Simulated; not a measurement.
Some values are withheld and marked by numbers in brackets.

```
! title: The stack of 1T-MnBr2 under Ga2S2, upper layer turned by 180° between two gates
! method: plane-wave DFT, PBE-D3(BJ), built-in PAW (and 1 further level or step)
! program: unnamed code
! settings of one run: cutoff 420 eV, 36×36×1 k-mesh, Fermi-Dirac occupations, smearing width 0.05 eV, collinear spin, 2 layers, stack of 1T-MnBr2 under Ga2S2, upper layer turned by 180°, gates two, alike, added electrons 0, PAW set soft 2, distance from the layer to a gate 4 Å, starting moments 0.12 4.37 0.12 0 0 0 0 μB
! cost: 10 runs, 65 min in all on 4 threads of Arm Neoverse V2, shared host (the runs of this entry)
! notes: The program’s warnings: xc potential rough in thin density. Spin-orbit coupling is left out.
! gap with uncharged gates: 1.15 eV
! gate voltage at 15×10¹³ holes per cm²: [1]
! gate voltage at 15×10¹³ electrons per cm²: +5.28 V
! total capacitance near 11.5×10¹³ holes per cm²: 5.43 µF/cm²
CELL_PARAMETERS angstrom
3.66777 0.00000 0.00000
-1.83389 3.17638 0.00000
0.00000 0.00000 51.52327
ATOMIC_POSITIONS crystal
Br 0.66667 0.33333 0.39400
Mn 0.00000 0.00000 0.42489
Br 0.33333 0.66667 0.45565
S 0.00000 0.00000 0.51749
Ga 0.33333 0.66667 0.53793
Ga 0.33333 0.66667 0.58551
S 0.00000 0.00000 0.60600
```

**Question.** What are the withheld values?

[1] gate voltage at 15×10¹³ holes per cm² (1T-MnBr2 under Ga2S2, AA'): -5.08 V. Putting 15×10¹³ holes per cm² on the layer takes -5.08 V on the gates; how far the Fermi level moves against the bands is taken for single layers without spin and with an even electron count alone.

[Logs are printed without paths, hosts, clocks, repeated set-up lines and the standing remarks that a program may print on its own settings, such as how far it seeks lower states.]

[Hosts, paths, dates, database ids (printed as entryN), source tags and the programs' standing remarks are cut or masked in the printed files.]

[Maps of the electrostatic potential energy from the program leave out the sawtooth potential of an applied field or a dipole correction, so their vacuum need not be flat; planar profiles and work functions include it.]
